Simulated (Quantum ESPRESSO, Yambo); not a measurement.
# Te2W (2H monolayer): G0W0 with Yambo, start to end, part 3 of 3

How does a plane-wave GW calculation on Te2W (2H monolayer) run from the first input to the gap?

Quantum ESPRESSO 7.5 and Yambo 5.3.0; PBE and many-body steps on it, plane waves. Known limits of the many-body steps: not at the basis limit; no spin-orbit coupling.

So far. Step 3 (Bands along the symmetry lines): The gap is 1.052 eV, as in the run before at this level. Step 4 (Empty states on the mesh, 6×6×1 mesh, 118 bands): On this mesh the gap is 1.052 eV.

## Step 6: Screening and self-energy, 6×6×1 mesh, 118 bands, screening to 108.8 eV

G0W0 replaces the xc potential by the self-energy, built once from these orbitals. Only a window of levels is corrected, while the sums run over the empty bands that the input names.

This step: G0W0 on PBE, plane waves, norm-conserving pseudopotentials.

gw1.in

```
HF_and_locXC
gw0
dyson
ppa
em1d
rim_cut
rim_w
RandQpts= 3000000
RandGvec= 100 RL
CUTGeo= "slab z"
RandGvecW= 9 RL
EXXRLvcs= 88 Ry
VXCRLvcs= 352 Ry
Chimod= "HARTREE"
% BndsRnXp
 1 | 118 |
%
NGsBlkXp= 8 Ry
% LongDrXp
 1 | 1 | 0 |
%
% GbndRnge
 1 | 118 |
%
DysSolver= "n"
ExtendOut
PPAPntXp= 27.21138 eV
% QPkrange
 1 | 7 | 26 | 35 |
%
```

Started as:

```sh
OMP_NUM_THREADS=1 mpirun -n 4 yambo -F gw1.in -J gw1 -C gw1 > gw1.log
```

Output:

```text
 Yambo, version 5.3.0

 [02] CORE Variables Setup
 =========================

  [... cell, symmetries and grids as in the set-up ...]

  [02.05] Energies & Occupations
  ==============================

  [X] === General ===
  [X] Electronic Temperature                        :  0.000000  0.000000 [eV K]
  [X] Bosonic    Temperature                        :  0.000000  0.000000 [eV K]
  [X] Finite Temperature mode                       : no
  [X] El. density                                   :  0.33169E+24 [cm-3]
  [X] Fermi Level                                   :  2.903854 [eV]

  [X] === Gaps and Widths ===
  [X] Conduction Band Min                           :  1.051632 [eV]
  [X] Valence Band Max                              :  0.000000 [eV]
  [X] Filled Bands                                  :  31
  [X] Empty Bands                                   :   32  118
  [X] Direct Gap                                    :  1.051632 [eV]
  [X] Direct Gap localized at k                     :   7
  [X] Indirect Gap                                  :  1.051632 [eV]
  [X] Indirect Gap between kpts                     :   7   7
  [X] Last valence band width                       :  0.859828 [eV]
  [X] 1st conduction band width                     :  1.956923 [eV]

 [03] Transferred momenta grid and indexing
 ==========================================

 IBZ Q-points                                      :   7
 BZ  Q-points                                      :   36

 K/Q-points units:
 rlu = crystal or reduced units; cc = cartesian coordinates; iku = interal k-units

 Q [1]          [rlu]:  0.000000  0.000000  0.000000
 Q [2]          [rlu]: -0.18143E-16  0.16667       0.0000
 Q [3]          [rlu]: -0.36286E-16  0.33333       0.0000
 Q [4]          [rlu]:  0.54429E-16 -0.50000       0.0000
 Q [5]          [rlu]:  0.166667  0.166667  0.000000
 Q [6]          [rlu]:  0.166667  0.333333  0.000000
 Q [7]          [rlu]:  0.333333  0.333333  0.000000

 [04] Coloumb potential Random Integration (RIM)
 ===============================================

 Performing RIM of v_slab

  [04.01] RIM initialization
  ==========================

  * Diagonal components only detected *

  8 x (sBL volume)        :  0.043699 [a.u.]
  sBZ random points       :  3000000
  Points outside the sBZ  :  24001124
  RL volume               :  0.196647 [a.u.]
  Integrated volume       :  0.196638 [a.u.]

  [04.02] RIM integrals
  =====================

  Gamma point sphere radius             :  0.042166 [a.u.]
  Points outside the sphere             :  2398760
  [Int_sBZ(q=0) 1/q^2]*(Vol_sBZ)^(-1/3) =:  7.597064
                                 should be <:  7.795600

  Summary of Coulomb integrals for non-metallic bands |Q|[au] RIM/Bare

  Q [1] 0.100000E-4 0.974532 * Q [2] 0.179581 1.053537
  Q [5] 0.311044 1.038070 * Q [3] 0.359163 1.031120
  Q [6] 0.475128 1.019383 * Q [4] 0.538744 1.015635
  Q [7] 0.622088 1.011488
  Non-periodic chartesian directions : none
  Optical renormalization            :  32.12534 [au]
  Polarizability dimension           : length

 [05] Coloumb potential CutOffslab
 =================================

 Cut directionsZ
 Slab Cutoff:Z
 Symmetry test passed : yes

 [06] Dipoles
 ============

  [06.01] Setup: observables and procedures
  =========================================

  [WARNING] [x,Vnl] slows the Dipoles computation. To neglect it rename the ns.kb_pp file

 [07] Dynamic Dielectric Matrix (PPA)
 ====================================

 [WR./gw1//ndb.pp]---------------------------------------------------------------
  Brillouin Zone Q/K grids (IBZ/BZ)                :    7   36    7   36
  RL vectors                                       :  21101 [WF]
  Coulomb cutoff potential                         : slab z
  Electronic Temperature                           :  0.000000 [K]
  Bosonic    Temperature                           :  0.000000 [K]
  PPA    diel. fun.  energies                      : Perdew, Burke & Ernzerhof(X)+Perdew, Burke & Ernzerhof(C)
  wavefunctions                                    : Perdew, Burke & Ernzerhof(X)+Perdew, Burke & Ernzerhof(C)
  Global Gauge                                     : length
  X matrix size                                    :   443
  X band range                                     :    1  118
  X e/h energy range                               : -1.000000 -1.000000 [eV]
  X Time ordering                                  : R
  X Hxc Kernel                                     : HARTREE
  X Drude frequency                                :  0.000000  0.000000
  X poles                                          :  100.0000 [o/o]
  RL vectors in the sum                            :  21101
  [r,Vnl] included                                 : yes
  Field direction                                  :  0.707107E-5  0.707107E-5   0.00000
  BZ energy Double Grid                            : no
  BZ energy DbGd points                            : 0
  BZ Q point size factor                           : -1.000000
  X Optical Averaged directions                    : none

 [08] Local Exchange-Correlation + Non-Local Fock
 ================================================

 [VXC] Plane waves :  140513
 [EXS] Plane waves :  17501

 QP @ state[ 1 ] K range:   1   7
 QP @ state[ 1 ] b range:   26   35

 [xc] Functional : Perdew, Burke & Ernzerhof(X)+Perdew, Burke & Ernzerhof(C)
 [xc] LIBXC used to calculate xc functional
  PP Number of Atomic Species                      :  2
  NLCC RL compoments                               :  140513
  PP Number of Atomic Species                      :  2
  NLCC RL compoments                               :  140513

 [xc] E_xc :  -48.53673 [Ha]
      E_xc :  -97.07347 [Ry]

  Local XC kind (lXC) : Perdew, Burke & Ernzerhof(X)+Perdew, Burke & Ernzerhof(C)
  Non-Local XC kind (nlXC) : Hartree-Fock

  Corrections @ K [1] :  [eV]
 <26|nlXC|26> = -14.06875 -0.14087E-17 <26|lXC|26> = -11.56046  0.000000
 <27|nlXC|27> = -16.53997  0.30640E-17 <27|lXC|27> = -14.81148  0.000000
 <28|nlXC|28> = -16.53997  0.24865E-16 <28|lXC|28> = -14.81147  0.000000
 <29|nlXC|29> = -16.56206 -0.54384E-17 <29|lXC|29> = -15.69477  0.000000
 <30|nlXC|30> = -16.56206 -0.41879E-17 <30|lXC|30> = -15.69477  0.000000
 <31|nlXC|31> = -14.81687 -0.84864E-17 <31|lXC|31> = -14.15362  0.000000
 <32|nlXC|32> = -10.57775 -0.55114E-17 <32|lXC|32> = -14.71678 -0.18882E-15
 <33|nlXC|33> = -10.57775  0.27812E-17 <33|lXC|33> = -14.71678  0.94408E-16
 <34|nlXC|34> = -10.65564 -0.47554E-18 <34|lXC|34> = -15.01868  0.75527E-15
 <35|nlXC|35> = -10.65565  0.42634E-19 <35|lXC|35> = -15.01868  0.18882E-15

  Corrections @ K [2] :  [eV]
[...]
Corrections @ K [3] :  [eV]
[...]
Corrections @ K [4] :  [eV]
[...]
Corrections @ K [5] :  [eV]
[...]
Corrections @ K [6] :  [eV]
[...]
Corrections @ K [7] :  [eV]
[...]
<31|nlXC|31> = -14.70543  0.87356E-17 <31|lXC|31> = -14.67975 -0.11801E-16
 <32|nlXC|32> = -11.44406  0.40375E-18 <32|lXC|32> = -15.56507  0.000000
 <33|nlXC|33> = -9.681085  0.15585E-17 <33|lXC|33> = -13.95714  0.70806E-16
 <34|nlXC|34> = -10.79197  0.76561E-18 <34|lXC|34> = -15.89141  0.14161E-15
 <35|nlXC|35> = -6.296947 -0.46164E-18 <35|lXC|35> = -10.89088 -0.94408E-16

  [08.01] Hartree-Fock occupations report
  =======================================

  [Hartree-Fock] === General ===
  [Hartree-Fock] Electronic Temperature             :  0.000000  0.000000 [eV K]
  [Hartree-Fock] Bosonic    Temperature             :  0.000000  0.000000 [eV K]
  [Hartree-Fock] Finite Temperature mode            : no
  [Hartree-Fock] El. density                        :  0.33169E+24 [cm-3]
  [Hartree-Fock] Fermi Level                        :  2.903854 [eV]

  [Hartree-Fock] === Gaps and Widths ===
  [Hartree-Fock] Conduction Band Min                :  5.170993 [eV]
  [Hartree-Fock] Valence Band Max                   : -0.025679 [eV]
  [Hartree-Fock] Filled Bands                       :  31
  [Hartree-Fock] Empty Bands                        :   32  118
  [Hartree-Fock] Direct Gap                         :  5.198323 [eV]
  [Hartree-Fock] Direct Gap localized at k          :   7
  [Hartree-Fock] Indirect Gap                       :  5.196672 [eV]
  [Hartree-Fock] Indirect Gap between kpts          :   7   5
  [Hartree-Fock] Last valence band width            :  2.191998 [eV]
  [Hartree-Fock] 1st conduction band width          :  1.976589 [eV]

 [09] Dyson equation: Newton solver
 ==================================

  [09.01] RIM-W interpolation
  ===========================

  [WARNING] RIM-W works only for 2D semiconductors with slab cutoff
  Found compatible q grid: 2D
  q_min[ 1 ]:  0.16667      0.21503E-11   0.0000     [rlu]
   0.166667  0.083333  0.000000 [iku]
  q_min[ 2 ]:  0.18143E-16  0.16667       0.0000     [rlu]
   0.18143E-16  0.16667       0.0000     [iku]
  G-vectors :   9
  G-vectors loaded:   63
  Number of interpolated frequencies:  2

  Evaluating coefficients q = 0
  Evaluating coefficients q = 0

  [09.02] RIM-W integrals
  =======================

  8 x (sBL volume)        :  0.043699 [a.u.]
  sBZ random points       :  3000000
  Points outside the sBZ  :  24001124
  RL volume               :  0.196647 [a.u.]
  Integrated volume       :  0.196638 [a.u.]

  [09.03] RIM integrals
  =====================

  Comparison between head Wc = W - v averages: < Wc > [au] RIM-W/RIM

   < -Wc [Q = 1] > 0.427212E-1 0.847854E-4 * < -Wc [Q = 2] > 0.005412 0.005229
   < -Wc [Q = 3] > 0.967052E-3 0.948882E-3 * < -Wc [Q = 4] > 0.330525E-3 0.327166E-3
   < -Wc [Q = 5] > 0.001403 0.001370 * < -Wc [Q = 6] > 0.464828E-3 0.459749E-3
   < -Wc [Q = 7] > 0.223723E-3 0.222248E-3

  Comparison between head Wc = W - v averages: < Wc > [au] RIM-W/RIM

   < -Wc [G = 1,G`=0] > 0.427212E-1 0.847854E-4 * < -Wc [G = 2,G`=0] >-0.002461 0.000000
   < -Wc [G = 3,G`=0] >-0.002461 0.000000 * < -Wc [G = 4,G`=0] >-0.346622E-4  0.00000
   < -Wc [G = 5,G`=0] >-0.346622E-4  0.00000 * < -Wc [G = 6,G`=0] > 0.174971E-3  0.00000
   < -Wc [G = 7,G`=0] > 0.174971E-3  0.00000 * < -Wc [G = 8,G`=0] >-0.176308E-4  0.00000
   < -Wc [G = 9,G`=0] >-0.176308E-4  0.00000

 [10] G0W0 (W PPA)
 =================

 [  GW  ] Bands range     :    1  118
 [GW/PPA] G damping       :  0.100000 [eV]

 QP @ state[ 1 ] K range:   1   7
 QP @ state[ 1 ] b range:   26   35

  Sc/G bands                                       :    1  118
  Sc/G damping                                     :  0.100000 ev
  Sc bands terminator                              : no
  Sx RL components                                 :  17501

  QP @ state[ 1 ] K range                          :   1   7
  QP @ state[ 1 ] b range                          :   26   35
  GF energies kind                                 : Perdew, Burke & Ernzerhof(X)+Perdew, Burke & Ernzerhof(C)
  GF WF`s kind                                     : Perdew, Burke & Ernzerhof(X)+Perdew, Burke & Ernzerhof(C)
  Xs energies kind                                 : Perdew, Burke & Ernzerhof(X)+Perdew, Burke & Ernzerhof(C)
  Xs WF`s kind                                     : Perdew, Burke & Ernzerhof(X)+Perdew, Burke & Ernzerhof(C)

 [14] Game Over & Game summary
```

This step gave:

```
G0W0 gap on the mesh                         : 1.760 eV
starting gap on the mesh                     : 1.052 eV
k of the valence top                         : 0.3333, 0.3333, 0
k of the conduction bottom                   : 0.3333, 0.3333, 0
least direct G0W0 gap on the computed points : 1.760 eV
Z at the valence top                         : 0.7327
Z at the conduction bottom                   : 0.7273
```

The gap on the mesh goes from 1.05 eV to 1.76 eV, a correction of +0.71 eV.

Limits: finite bands, cutoff and mesh; no spin-orbit coupling. v1 is the top filled band, c1 the lowest empty one. Levels before and after the correction, in eV, zero at the valence-band top of each column:

```
           conduction bottom  valence top
Kohn-Sham               1.05         0.00
     G0W0               1.76         0.00
```

```
                        level  energy (eV)
Kohn-Sham  (0.333 0.333 0) v4       -3.196
Kohn-Sham  (0.333 0.333 0) v3       -3.173
Kohn-Sham  (0.333 0.333 0) v2       -1.894
Kohn-Sham  (0.333 0.333 0) v1        0.000
Kohn-Sham  (0.333 0.333 0) c1        1.052
Kohn-Sham  (0.333 0.333 0) c2        2.068
Kohn-Sham  (0.333 0.333 0) c3        2.794
Kohn-Sham  (0.333 0.333 0) c4        4.199
     G0W0  (0.333 0.333 0) v4       -3.730
     G0W0  (0.333 0.333 0) v3       -3.836
     G0W0  (0.333 0.333 0) v2       -2.302
     G0W0  (0.333 0.333 0) v1        0.000
     G0W0  (0.333 0.333 0) c1        1.760
     G0W0  (0.333 0.333 0) c2        2.681
     G0W0  (0.333 0.333 0) c3        3.601
     G0W0  (0.333 0.333 0) c4        4.555
```

## Step 7: Where the time went

Times are wall times on the hardware named with each run, good to a factor of about two.

```
                          step    time  memory (GiB)
                  ground state    88 s           0.9
bands along the symmetry lines    25 s          0.64
      empty states on the mesh    64 s           1.1
```

## Step 8: Summary of results

- PBE gap: 1.05 eV, direct
- G0W0 gap on the mesh: 1.76 eV
- GW settings: 6×6×1 mesh, 118 bands, screening to 108.8 eV, Godby-Needs plasmon pole
- known limits: not at the basis limit; no spin-orbit coupling

In words: G0W0 moves the gap on the mesh from 1.05 eV to 1.76 eV (+0.71 eV), with Z of 0.73 and 0.73 at the edges. The dearest step here is «screening and self-energy». Bands and cutoff are finite, so the gap is not at the basis limit. The miss can reach some tenths of an eV and take either sign; the mesh is an error of its own. The many-body steps are scalar-relativistic: spin-orbit coupling is not in them.

[Paths, hosts, dates, memory and timing lines, banners, echoed tables and standing remarks are left out of the program output.]

[Logs are printed without paths, hosts, clocks, repeated set-up lines and the standing remarks that a program may print on its own settings, such as how far it seeks lower states.]

[Runs of the session that timed out or met a known fault of the program may be left out.]

[Hosts, paths, dates, database ids (printed as entryN), source tags and the programs' standing remarks are cut or masked in the printed files.]
